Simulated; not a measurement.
# From PBE to G0W0: CH/CF (heterobilayer)

Aim: the quasiparticle gap of CH/CF (heterobilayer), starting from PBE.

Method: PBE, then G0W0 on it, plane waves, PAW.

In doubt: masses and optical values from hybrid runs of this build are listed as unsure (in some of the runs), which bears on the screening that GW takes from such a start.

## Step 1: Starting point

The cell holds 8 atoms: 4 C, 2 H and 2 F. Its edges and angles: a = 2.566 Å, b = 2.566 Å, c = 39.900 Å, α = 90.0°, β = 90.0°, γ = 120.0°. Regions: layer 1 (CH), 4 atoms (2 C and 2 H); layer 2 (CF), 4 atoms (2 C and 2 F). Vacuum lies along c.

The structure was relaxed with PBE-D3(BJ). The runs that relaxed it are not among those shown. The Coulomb interaction is cut off across the vacuum.

## Step 2: The PBE band structure

Levels along a band path and on the mesh show where this functional puts the band edges.

This step: DFT, PBE, plane waves, PAW; PAW set soft_1.

Contents of input.yaml:

```yaml
crystal:
  lattice:
    - [2.566437744, 0.0, 0.0]
    - [-1.283218872, 2.2226002836, 0.0]
    - [0.0, 0.0, 39.9]
  atoms:
    - { symbol: C, position: [0.3333333333, 0.6666666667, 0.4346766731] }
    - { symbol: C, position: [0.6666666667, 0.3333333333, 0.4232652347] }
    - { symbol: H, position: [0.3333333333, 0.6666666667, 0.462430848] }
    - { symbol: H, position: [0.6666666667, 0.3333333333, 0.395478522] }
    - { symbol: C, position: [0.3333333333, 0.6666666667, 0.5701166025] }
    - { symbol: C, position: [0.6666666667, 0.3333333333, 0.5577596259] }
    - { symbol: F, position: [0.3333333333, 0.6666666667, 0.604521478] }
    - { symbol: F, position: [0.6666666667, 0.3333333333, 0.5233470204] }
  periodic: [true, true, false]
kpoints:
  mp_grid: { grid: [9, 9, 1] }
  band_path:
    path:
      - [0, 0, 0]
      - [0.5, 0, 0]
      - [0.3333333333333, 0.3333333333333, 0]
      - [0, 0, 0]
    npoints: 10
hamiltonian:
  xc: pbe
  pseudopotentials: { kind: paw, paw: { folder: soft_1 } }
scf:
  occupations: { method: fermi_dirac, width: 0.02 }
  n_extra_bands: 6
output:
  eigenvalues: true
  write_density: true
  write_potential: true
  elf: true
  volumetric_format: npy
```

Launch:

```console
$ dft run input.yaml --threads 8 --pin off --max-ram 17510MiB --backend cpu --events-out ev --progress --plain --runs-dir out
```

Numbers of over 12 decimals in the logs are rounded to 6 here.

Output:

```text
scf.n_extra_bands = 6 over 16 filled bands (N_el = 32.0): the run solves 22 bands
Engine: dft, aarch64-unknown-linux-gnu
Pseudopotentials: kind: paw
Pseudopotential: C, paw, valence charge 4, recommended cutoff 420 eV (normal), soft_1/C.paw
Pseudopotential: H, paw, valence charge 1, recommended cutoff 420 eV (normal), soft_1/H.paw
Pseudopotential: F, paw, valence charge 7, recommended cutoff 420 eV (normal), soft_1/F.paw
Functional definition: PBE
  parameter kappa = 0.804
  parameter beta = 0.066725
  exchange = pbe_x(kappa = kappa, mu = beta*pi^2/3)
  correlation = pbe_c(beta = beta)
Crystal: 8 atoms, lattice volume = 227.596 Å³
Basis set: ecut = 420 eV, 4543 PW (Γ)
Bands: 22, of which v1, the nominal top of the filled ones, is band 16 counted from 1 (15 counted from 0)
Symmetry: 6 space group operations
Space group: P3m1 (ITA 156), of the structure as read, at distance tolerance 6.1e-5 Å
k-points: 12 of 81 (time reversal used)
Non-local potential: C, projectors of the file, l = 0: 2, l = 1: 2, l = 2: 1
Non-local potential: H, projectors of the file, l = 0: 2, l = 1: 1
Non-local potential: F, projectors of the file, l = 0: 2, l = 1: 2, l = 2: 1
PAW form: soft (Blöchl's): semilocal exchange-correlation on the pseudo side does not see the compensation charge
PAW one-centre angular grid: C, 110 points (default); XC on 64 Gauss nodes
PAW one-centre angular grid: H, 110 points (default); XC on 64 Gauss nodes
PAW one-centre angular grid: F, 110 points (default); XC on 64 Gauss nodes
Initial wavefunctions: pseudopotential atomic-orbital guess
Functional: x = pbe(κ = 0.804, μ = 0.219515), c = pbe(β = 0.066725)
SCF iter   1: F=—  HF=-2652.819609 eV  |F-HF|=—  |Δ(HF+E_count)|=         —  Δρ=6.69e-2  dr2=7.45e0  ethr=3.10e-3  ⟨swp⟩=12.7  Hψ=2200  notcnv=0
preconditioner: auto → Resta (q_TF=auto, 1.967 Å⁻¹)  ε∞=1.6  [insulator: Δε(μ)=3.663 eV  Ē_g=17.522 eV  σ=0.020 eV  W_gap=1.00  n_scr=24 (ndim 8)  ℏωp=13.9 eV  f_vac=0.719  D(μ)=0.00/eV (n_scr^D=0)  ε∞_Penn≈1.6  vacuum switching on, ρ_ref=2.2e-2 e/Å³]
SCF iter   2: F=—  HF=-2650.569431 eV  |F-HF|=—  |Δ(HF+E_count)|=    2.25e0  Δρ=3.00e-2  dr2=1.02e0  ethr=3.10e-3  ⟨swp⟩=4.2  Hψ=678  notcnv=0  defer=19
SCF iter   3: F=—  HF=-2650.359534 eV  |F-HF|=—  |Δ(HF+E_count)|=   2.10e-1  Δρ=1.16e-2  dr2=2.26e-1  ethr=3.10e-3  ⟨swp⟩=4.2  Hψ=711  notcnv=0  defer=20
SCF iter   4: F=—  HF=-2650.311244 eV  |F-HF|=—  |Δ(HF+E_count)|=   4.83e-2  Δρ=3.41e-3  dr2=1.17e-2  ethr=7.06e-4  ⟨swp⟩=3.8  Hψ=675  notcnv=0  defer=19
SCF iter   5: F=—  HF=-2650.311196 eV  |F-HF|=—  |Δ(HF+E_count)|=   4.79e-5  Δρ=6.23e-4  dr2=3.92e-4  ethr=3.65e-5  ⟨swp⟩=3.2  Hψ=590  notcnv=0  defer=19
SCF iter   6: F=—  HF=-2650.311596 eV  |F-HF|=—  |Δ(HF+E_count)|=   4.00e-4  Δρ=1.61e-4  dr2=5.35e-5  ethr=1.23e-6  ⟨swp⟩=3.2  Hψ=615  notcnv=0  defer=19
SCF iter   7: F=—  HF=-2650.311573 eV  |F-HF|=—  |Δ(HF+E_count)|=   2.34e-5  Δρ=8.33e-5  dr2=1.88e-5  ethr=1.67e-7  ⟨swp⟩=3.5  Hψ=563  notcnv=0  defer=19
SCF iter   8: F=—  HF=-2650.311571 eV  |F-HF|=—  |Δ(HF+E_count)|=   1.54e-6  Δρ=1.92e-5  dr2=5.19e-7  ethr=5.87e-8  ⟨swp⟩=2.5  Hψ=393  notcnv=0  defer=19
SCF iter   9: F=—  HF=-2650.311572 eV  |F-HF|=—  |Δ(HF+E_count)|=   7.33e-7  Δρ=7.97e-6  dr2=2.45e-7  ethr=3.13e-10  ⟨swp⟩=20.9  Hψ=2104  notcnv=0
SCF iter  10: F=-2650.311572 eV  HF=-2650.311572 eV  |F-HF|=3.88e-9  |Δ(HF+E_count)|=   7.02e-9  Δρ=2.99e-6  dr2=7.84e-9  ethr=3.13e-10  ⟨swp⟩=2.2  Hψ=820  notcnv=0
SCF 1 converged in 10 iterations: F = -2650.311572 eV  dr2 = 7.84e-9
  greatest PAW one-centre occupation: 0.934 electrons in one spin orbital (limit 2), on the F atom at site 7 (counted from 0), in its partial waves of l = 0
NSCF: frozen V_eff on 31 k-points
WARN: The output density's exchange-correlation potential varies sharply where the density is thin. Do not read a vacuum level from v_tot or v_xc, or from such a field of the output density. On a cell that repeats whose density bears no net charge and no dipole along the vacuum's axis use v_es (v_loc + v_h of the components); under efield.dipole_correction with no amplitude use v_es + v_field, which holds any externa [...]
SCF converged after 10 iterations
Free energy (F): -2650.311572 eV
Harris-Foulkes:  -2650.311572 eV  (|F-HF|=3.88e-9)
Internal energy: -2650.311564 eV  (E = F + TS)
E sigma→0 (E₀):  -2650.311568 eV
Entropy (-TS):   -0.000008 eV (-0.001 meV/atom)
Fermi energy:    -4.663236 eV
--- Per-component energies (eV) ---
  E_band       = -500.351078
  E_kinetic    = 775.919646
  E_local      = -112540.525034  (includes V_loc(G=0)·N_el)
  E_nonlocal   = 267.270877
  E_hartree    = 55813.229058
  E_xc         = -359.708983
  E_vxc        = -452.212744  (∫ρ·V_xc dr)
  E_paw        = -810.347046  (= ΣΔE_a)
  E_vpaw       = -177.260981  (= ΣTr[D̂ρ^β])
  E_aug_tail   = -0.000741  (compensation charges beyond the density's cutoff)
  E_ewald      = 54203.850659
  E_smearing   = -0.000008  (= −TS)
  E_closure    = -0.000000  (closes the sum)
  Σ components = -2650.311572   (vs F -2650.311572, Δ=0.00e0)
--- Band table (eV; the first three rows and the last of 12) ---
  k-point 0: bands = [... 12 lower, -7.7132, -7.4453, -4.8169, -4.8169, -4.5234, -0.8644 (-0.8645°), -0.2764 (-0.2836°), -0.1653, ... 2 higher]
  k-point 1: bands = [... 12 lower, -8.0001, -7.3409, -6.0895, -5.3391, -3.9384, -0.5357 (-0.5358°), -0.1029 (-0.1033°), 0.1609 (0.1518°?), ... 2 higher]
  k-point 2: bands = [... 12 lower, -8.7693, -8.5230, -7.1073, -6.3847, -3.0715, 0.1210 (0.1211°), 0.4332 (0.4332°), 1.1792 (1.1750°), ... 2 higher]
  k-point 11: bands = [... 12 lower, -11.4433, -10.8263, -8.7674, -8.7557, 1.1596, 1.1895, 3.1920, 3.3987, ... 2 higher]
  ° read free of the cell's end (the report's vacuum.weakly_bound_levels)
  °? not known for the slab's own: over its row's bound_up_to_ev there, or no deeper under its free states than its continued_xc_part_ev in size
```

The job ended after 2.7 s (8 threads of Arm Neoverse V1, shared host; peak memory 0.57 GiB; 19 s of CPU time).

Reading the cycles: dr2 is the Hartree energy of the density residual (eV), the measure of convergence; HF is the Harris–Foulkes estimate of the energy, which meets the free energy F at convergence.

Numbers from this step:

* filled bands: 16
* gap: 0.2935 eV
* valence top at: Γ
* conduction bottom at: Γ
* least direct gap: 0.2935 eV
* cell height: 39.90 Å
* thickness between outer atoms: 8.341 Å
* ionisation potential (top face): 4.778 eV
* electron affinity (top face): 4.485 eV

Over mesh and path the gap is 0.293 eV, direct, at k = Γ. The program's warnings for this run: xc potential rough in thin density.

The electronic bands at the labelled points (eV, zero at the top of the highest nominally filled band):

| point | band 13 | band 14 | band 15 | band 16 | band 17 | band 18 | band 19 | band 20 |
| --- | --- | --- | --- | --- | --- | --- | --- | --- |
| Γ | -2.90 | -2.63 | 0.00 | 0.00 | 0.29 | 3.95 | 4.54 | 4.65 |
| halfway | -4.64 | -3.83 | -2.27 | -1.83 | 1.92 | 5.04 | 5.54 | 6.29 |
| M | -5.59 | -4.37 | -3.10 | -3.06 | 2.64 | 5.91 | 6.00 | 7.82 |
| halfway | -5.62 | -5.15 | -4.50 | -3.22 | 4.51 | 6.18 | 6.90 | 8.15 |
| K | -6.63 | -6.01 | -3.95 | -3.94 | 5.98 | 6.01 | 8.01 | 8.22 |
| halfway | -4.92 | -4.46 | -3.36 | -2.12 | 2.72 | 6.03 | 6.08 | 6.85 |
| Γ | -2.90 | -2.63 | 0.00 | 0.00 | 0.29 | 3.95 | 4.54 | 4.65 |

Electrostatic potential energy in the ca plane at fractional y = 0.333, with atoms of C and H and F within 0.2 Å of it. With pseudopotentials it is smooth inside the atoms' cores, unlike the true potential.

Ten even steps from '0' (-53 eV) to '9' (0 eV), each cell a mean:
```
99999999999999999999988546899999996467446889
99999999999999999999656103899999972024003789
99999999999999999999524002799999960012002789
99999999999999999999766214899999973135114889
99999999999999999999998767899999997677557889
99999999999999999999999987899999999998877788
99999999999999999999999987899999999998876788
99999999999999999999999888899999999998777788
```
Columns run along c (16.0 Å, from fractional 0.21 to 0.61 of the cell; values clipped at the 3rd and 97th percentile), rows up along a (2.6 Å). Atoms in or near the plane, at fractional coordinates: C at (0.42, 0.67), H at (0.40, 0.67), C at (0.56, 0.67), F at (0.52, 0.67).

Valence density in the ca plane at fractional y = 0.333, with atoms of C and H and F within 0.2 Å of it. It is the smooth field of the valence electrons, not physical close to the nuclei.

Ten steps, logarithmic in the rise over the least value, from '0' (0 e/Å³) to '9' (11 e/Å³), each cell a mean:
```
00000000000000000001234454321000135654454322
00000000000000000001355555310000158975555311
00000000000000000002466655310000159986555310
00000000000000000001345555310000147865555311
00000000000000000000123454321000025543454322
00000000000000000000012344322100012222344333
00000000000000000000011344322100001111344334
00000000000000000000112344321100012222344323
```
Columns run along c (16.0 Å, from fractional 0.21 to 0.61 of the cell), rows up along a (2.6 Å). Atoms in or near the plane, at fractional coordinates: C at (0.42, 0.67), H at (0.40, 0.67), C at (0.56, 0.67), F at (0.52, 0.67).

## Step 3: G0W0 on the 6×6×1 mesh

G0W0 replaces the xc potential by a self-energy built once from the orbitals of the start. Levels are corrected in the window of bands that the input names, at points of the mesh.

This step: G0W0 on PBE, plane waves, PAW; PAW set soft_1.

input.yaml, the sections that differ from step 2:

```yaml
kpoints:
  mp_grid: { grid: [6, 6, 1] }
scf:
  occupations: { method: fixed }
  convergence: { dr2_threshold: 1.0e-10 }
gw:
  n_empty_bands: 210
  ecut_chi: 55.0
  qp_bands: [v2, c2]
  qp_kpoints: band_edges
  screening: { model: contour_deformation }
# crystal, hamiltonian: as in step 2
# output: removed
```

Output:

```text
[...]
Crystal: 8 atoms, lattice volume = 227.596 Å³
Basis set: ecut = 420 eV, 4543 PW (Γ)
Bands: 24, of which v1, the nominal top of the filled ones, is band 16 counted from 1 (15 counted from 0)
[... 1 set-up line as in the run before ...]
[...]
k-points: 7 of 36 (time reversal used)
[...]
SCF iter   1: F=—  HF=-2652.812531 eV  |F-HF|=—  |Δ(HF+E_count)|=         —  Δρ=6.69e-2  dr2=7.43e0  ethr=3.10e-3  ⟨swp⟩=6.7  Hψ=989  notcnv=0  defer=41
[...]
SCF iter  13: F=-2650.302176 eV  HF=-2650.302176 eV  |F-HF|=5.14e-11  |Δ(HF+E_count)|=  2.27e-12  Δρ=4.20e-8  dr2=2.17e-12  ethr=1.00e-12  ⟨swp⟩=2.7  Hψ=314  notcnv=0
SCF 1 converged in 13 iterations: F = -2650.302176 eV  dr2 = 2.17e-12
[...]
NSCF: frozen V_eff on 7 k-points
G₀W₀ screening: q 1/7
[... further progress lines ...]
SCF converged after 13 iterations
Free energy (F): -2650.302176 eV
[...]
Internal energy: -2650.302176 eV  (E = F + TS)
E sigma→0 (E₀):  -2650.302176 eV
Fermi energy:    -4.814519 eV
[...]
--- Band table (eV; the first three rows and the last of 7) ---
  k-point 0: bands = [... 12 lower, -7.7126, -7.4442, -4.8145, -4.8145, -4.5234, -0.8637 (-0.8638°), -0.2768 (-0.2841°), -0.1642 (-0.1642°?), ... 4 higher]
  k-point 1: bands = [... 12 lower, -8.2616, -7.4576, -7.1192, -5.8444, -3.4786, -0.1619 (-0.1620°), 0.0397 (0.0397°), 0.6037 (0.5953°), ... 4 higher]
  k-point 2: bands = [... 12 lower, -10.9983, -8.9383, -7.3022, -7.2046, -2.5149, 0.5428, 1.4537 (1.4537°), 2.0317 (2.0317°), ... 4 higher]
  k-point 6: bands = [... 12 lower, -11.4438, -10.8265, -8.7659, -8.7542, 1.1603, 1.1901, 3.1928, 3.3997, ... 4 higher]
  ° read free of the cell's end (the report's vacuum.weakly_bound_levels)
[...]
--- G₀W₀: contour deformation, 8 samples at zero and on the imaginary axis and 2 off it, 36 q-points, 210 empty bands' worth ---
  eigenvalues of the whole cell's RPA ε∞ on this k-mesh (on a slab, of 1 + 4πα/V) = 1.1656, 1.6106, 1.6106; static W/v taken at q = 0 is 0.701304
  gw.qp_kpoints: band_edges: 5 of 7 stored k-points solved, in 1 pass; an edge of the gap read off the rows below is read off those points alone
    valence top: of the k-points left out ik 4 came nearest to being solved in a further pass, in band 16 (counted from 1, as in the quasiparticle table): it holds the edge there only if its correction is more favourable than any solved in that band by at least 2.122 eV; those differ by 0.928 eV
    conduction bottom: of the k-points left out ik 4 came nearest to being solved in a further pass, in band 17 (counted from 1, as in the quasiparticle table): it holds the edge there only if its correction is more favourable than any solved in that band by at least 2.408 eV; those differ by 0.757 eV
  `?` marks the rows in doubt; gw_qp.tsv's column doubts and the gw_qp event give each row's grounds
    ik  band        ε_KS         Σx   Σc(E_QP)       V_xc       Z   E_QP_lin       E_QP  E_QP is
     0    15     -4.8145   -20.4163     2.4508   -17.3601  0.8319    -5.4221    -5.4200  root
     0    16     -4.8145   -20.4163     2.4508   -17.3601  0.8319    -5.4221    -5.4200  root
     0    17     -4.5234   -11.4919    -3.5590   -17.1056  0.8479    -2.4353    -2.4688  root
     0    18     -0.8637    -2.1372    -1.6989    -4.5913  0.9095    -0.1052    -0.1086  root
     1    15     -7.1192   -18.7940     2.7247   -14.6799  0.8323    -8.5280    -8.5085  root
     1    16     -5.8444   -20.4435     2.6701   -17.0493  0.8272    -6.5720    -6.5685  root
     1    17     -3.4786   -11.7740    -3.7147   -17.6938  0.8432    -1.2286    -1.2735  root
     1    18     -0.1619    -3.5123    -2.2515    -6.8691  0.8918     0.9516     0.9435  root
     2    15     -7.3022   -20.7154     3.0798   -16.7524  0.8200    -8.1925    -8.1855  root
     2    16     -7.2046   -19.1925     2.8443   -14.8517  0.8316    -8.7254    -8.7012  root
     2    17     -2.5149   -10.5884    -3.9947   -16.7712  0.8410    -0.2810    -0.3268  root
     2    18      0.5428   -11.0822    -4.4340   -17.8595  0.8346     2.9533     2.8861  root
     3    15     -7.9120   -19.4569     3.0066   -14.9468  0.8252    -9.4414    -9.4155  root
     3    16     -7.8753   -20.8540     3.2521   -16.6623  0.8154    -8.8212    -8.8149  root
     3    17     -2.1718    -8.9954    -4.1496   -15.1823  0.8440    -0.0951    -0.1344  root
     3    18      1.0988   -12.2598    -4.7999   -19.6631  0.8282     3.8084     3.7022  root ?
     6    15     -8.7659   -20.0534     3.3217   -15.2265  0.8179   -10.2955   -10.2710  root
     6    16     -8.7542   -20.0093     3.2824   -15.1934  0.8174   -10.3158   -10.2877  root
     6    17      1.1603   -11.9260    -5.1083   -19.8283  0.8178     4.0793     3.9543  root ?
     6    18      1.1901   -11.9877    -5.0954   -19.9198  0.8173     4.1617     4.0268  root ?
```

Elapsed: 24 s, on 8 threads; peak memory 2.3 GiB.

Numbers from this step:

```yaml
bands_summed: 226
plane_waves_in_the_screening_matrix: 247
q_points_in_the_mesh: 36
g0w0_gap_over_the_corrected_points: 2.951 eV
k_of_the_valence_top: 0, 0, 0
k_of_the_conduction_bottom: 0, 0, 0
starting_gap_on_the_mesh: 0.2911 eV
z_at_the_valence_top: 0.8319
z_at_the_conduction_bottom: 0.8479
least_direct_g0w0_gap_over_the_corrected_points: 2.951 eV
```

Over 5 of 7 irreducible mesh points the G0W0 gap is 2.951 eV, direct, at k = Γ. The PBE gap of this run on the mesh is 0.291 eV. The two states that bound the G0W0 gap lie that far apart at the start, so the correction of the gap is 2.951 − 0.291 = +2.660 eV. The start of this run differs from the step before in mesh (9×9×1 and 6×6×1) and occupations. The program marks 3 of the 20 corrected levels as in doubt (energies apart), neither edge state among them.

Labels follow the order of the start: v1 is the top filled band, c1 the lowest empty one; levels that stay degenerate share a row, the window can cut a multiplet, doubted levels are not marked in this list, bands outside the window were not corrected, and the list may be a part of the corrected levels. Levels before and after the correction, in eV, zero at the valence-band top of each column:

|  | conduction bottom | valence top |
| --- | --- | --- |
| Kohn-Sham | 0.29 | 0.00 |
| G0W0 | 2.95 | 0.00 |

|  | level | occupation | energy (eV) |
| --- | --- | --- | --- |
| Kohn-Sham | Γ v2-v1 | 2 | 0.000 |
| Kohn-Sham | Γ c1 | 0 | 0.291 |
| Kohn-Sham | Γ c2 | 0 | 3.951 |
| G0W0 | Γ v2-v1 | 2 | 0.000 |
| G0W0 | Γ c1 | 0 | 2.951 |
| G0W0 | Γ c2 | 0 | 5.311 |

The parts of the quasiparticle energy for the two states that bound the G0W0 gap, in eV on the run's own scale (QP = start + Σx + Σc − Vxc, with Σc at the quasiparticle energy):

| edge | k | band | start | Σx | Σc | Vxc | Z | QP |
| --- | --- | --- | --- | --- | --- | --- | --- | --- |
| valence top | Γ | 15 | −4.814 | −20.416 | 2.451 | −17.360 | 0.832 | −5.420 |
| conduction bottom | Γ | 17 | −4.523 | −11.492 | −3.559 | −17.106 | 0.848 | −2.469 |

## Step 4: The runs together

Each gap is the least one over the points named; times are wall times on shared hosts, not benchmarks. A G0W0 time includes the run's own self-consistent start. Rows marked * are further runs, not shown as steps, whose inputs differ from the G0W0 step on the same start in the columns given; solver thresholds can differ too.

| level | mesh | files, cutoff | bands summed, screening | points | gap (eV) | valence top | conduction bottom | least direct gap (eV) | time |
| --- | --- | --- | --- | --- | --- | --- | --- | --- | --- |
| PBE | 9×9×1 | soft_1 PAW, 420 eV | - | mesh and path | 0.293 | Γ | Γ | 0.293 | 2.7 s |
| G0W0@PBE* | 6×6×1 | soft_1 PAW, 420 eV | 100, 30 eV | 5 of 7 irreducible mesh points | 2.903 | Γ | Γ | 2.903 | 7.7 s |
| G0W0@PBE | 6×6×1 | soft_1 PAW, 420 eV | 226, 55 eV | 5 of 7 irreducible mesh points | 2.951 | Γ | Γ | 2.951 | 24 s |

## Step 5: Outcome

```
PBE gap over mesh and path                       : 0.293 eV, direct, at k = Γ
G0W0@PBE gap over 5 of 7 irreducible mesh points : 2.951 eV, direct, at k = Γ
GW settings                                      : 6×6×1 mesh, 210 empty bands, screening to 55 eV, PAW set soft_1 files
known limits                                     : finite bands, screening cutoff and k mesh; no spin-orbit coupling in G0W0; screening cutoff under 40 eV in some runs
```

In words: Over 5 of 7 irreducible mesh points the G0W0 gap is 2.951 eV, direct, at k = Γ. The PBE gap of this run on the mesh is 0.291 eV. The two states that bound the G0W0 gap lie that far apart at the start, so the correction of the gap is 2.951 − 0.291 = +2.660 eV. The valence state moves by −5.420 − (−4.814) = −0.606 eV and the conduction state by −2.469 − (−4.523) = +2.054 eV, on the run's own scale; with 100 bands the edge states move by −0.299 and +2.313 eV, so the split between the edges depends on the bands and cutoff. Both edges that PBE shows over mesh and path lie at k points where levels were corrected. Levels at other points were not corrected, so a lower G0W0 gap elsewhere in the zone is not ruled out. From 100 bands and 30 eV to 226 bands and 55 eV the gap moves by 2.951 − 2.903 = +0.048 eV; bands and screening cutoff rise together, so their parts are not told apart. Two runs can't test a law of convergence, so the limit is not known. G0W0 on other starts in this series, not shown as steps and not all at these settings: 3.297 eV on HSE06 (6×6×1, soft_1 PAW, 113 bands, 33 eV). For the G0W0 step: the program marks 3 of the 20 corrected levels as in doubt (energies apart), neither edge state among them. The G0W0 runs are scalar-relativistic. No pair of G0W0 runs that differ in the mesh alone is shown (6×6×1 is a supercell whose nearest images lie 15 Å apart), so the error from the mesh is not known here. G0W0 is shown with one set of atomic data (soft_1 PAW), so the error from the files is not known here. A screening cutoff under 40 eV is crude: G0W0@PBE with 100 bands at 30 eV.

[Paths, hosts, dates, memory and timing lines, banners, echoed tables and standing remarks are left out of the program output.]

[Logs are printed without paths, hosts, clocks, repeated set-up lines and the standing remarks that a program may print on its own settings, such as how far it seeks lower states.]

[Runs of the session that timed out or met a known fault of the program may be left out.]

[Cells called generated may have been cut or substituted from an entry of the Crystallography Open Database or the Materials Project.]

[Hosts, paths, dates, database ids (printed as entryN), source tags and the programs' standing remarks are cut or masked in the printed files.]
